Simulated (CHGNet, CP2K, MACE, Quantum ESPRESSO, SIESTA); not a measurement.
# Counterpoise by hand: WS2 on Ru(0001) (50 atoms), CP2K double zeta, PBE+D3(BJ)

The cell holds 50 atoms (32 Ru, 6 W and 12 S). Recipe: 1 layer(s) of WS2 at its own lattice constant on a slab of Ru(0001) strained in the plane by up to 1.4 % to a common cell of 53 Å^2; gaps of 2.35 Å as starting values, 15 Å of vacuum, lowest layers held; not relaxed, displaced by a Gaussian of 0.01 Å. Lattice constants are starting values near those of PBE.

Calculated with CP2K 2026.2: PBE+D3(BJ); DZVP-UZH, GTH-PBE potentials, 600 Ry; k-points 2×1×1. All runs use one cell and frozen positions; the face is 52.55 Å².

| run | free energy (eV) |
| --- | --- |
| whole cell | -96510.843 |
| lower part alone | -82023.527 |
| upper part alone | -14481.816 |
| lower part, with the upper part's basis functions | -82023.571 |
| upper part, with the lower part's basis functions | -14481.944 |

**Question.** Find the interaction energy per area with and without counterpoise, and the basis set superposition error of each part.

**Working.**

Uncorrected: -96510.843 − (-82023.527) − (-14481.816) = -5.500 eV, or -104.7 meV/Å².

The added functions change the lower part by -82023.571 − (-82023.527) = -0.044 eV and the upper part by -14481.944 − (-14481.816) = -0.128 eV, both downwards, as a larger basis should.

Counterpoise: -96510.843 − (-82023.571) − (-14481.944) = -5.328 eV, or -101.4 meV/Å².

A plane-wave run of the same three cells (Quantum ESPRESSO, PBE+D3(BJ); plane waves, SSSP efficiency, 45/360 Ry; k-points 2×1×1), whose basis doesn't follow the atoms, gives -5.689 eV, or -108.3 meV/Å². The uncorrected value lies 3.6 meV/Å² from it and the corrected one 6.9, on the same side.

Limits: the two programs also differ in potentials, and the geometry isn't a DFT minimum.

Wall times in the study that this comes from, which may hold more runs than are used here (PBE+D3(BJ), k-mesh 2×1×1), on shared hosts:

| program | run | formula | atoms | basis | hardware | runs | wall time |
| --- | --- | --- | --- | --- | --- | --- | --- |
| Quantum ESPRESSO's pw.x | SCF | Ru16W3S6 | 50 | – | 4 MPI ranks of Arm Neoverse V2 | 1 | 28 min |
| Quantum ESPRESSO's pw.x | SCF | Ru | 32 | – | 4 MPI ranks of Arm Neoverse V2 | 1 | 10 min |
| Quantum ESPRESSO's pw.x | SCF | WS2 | 18 | – | 4 MPI ranks of Arm Neoverse V2 | 1 | 5.2 min |

[Hosts, paths, dates, database ids (printed as entryN), source tags and the programs' standing remarks are cut or masked in the printed files.]

[This study's Quantum ESPRESSO runs used version 7.5.]
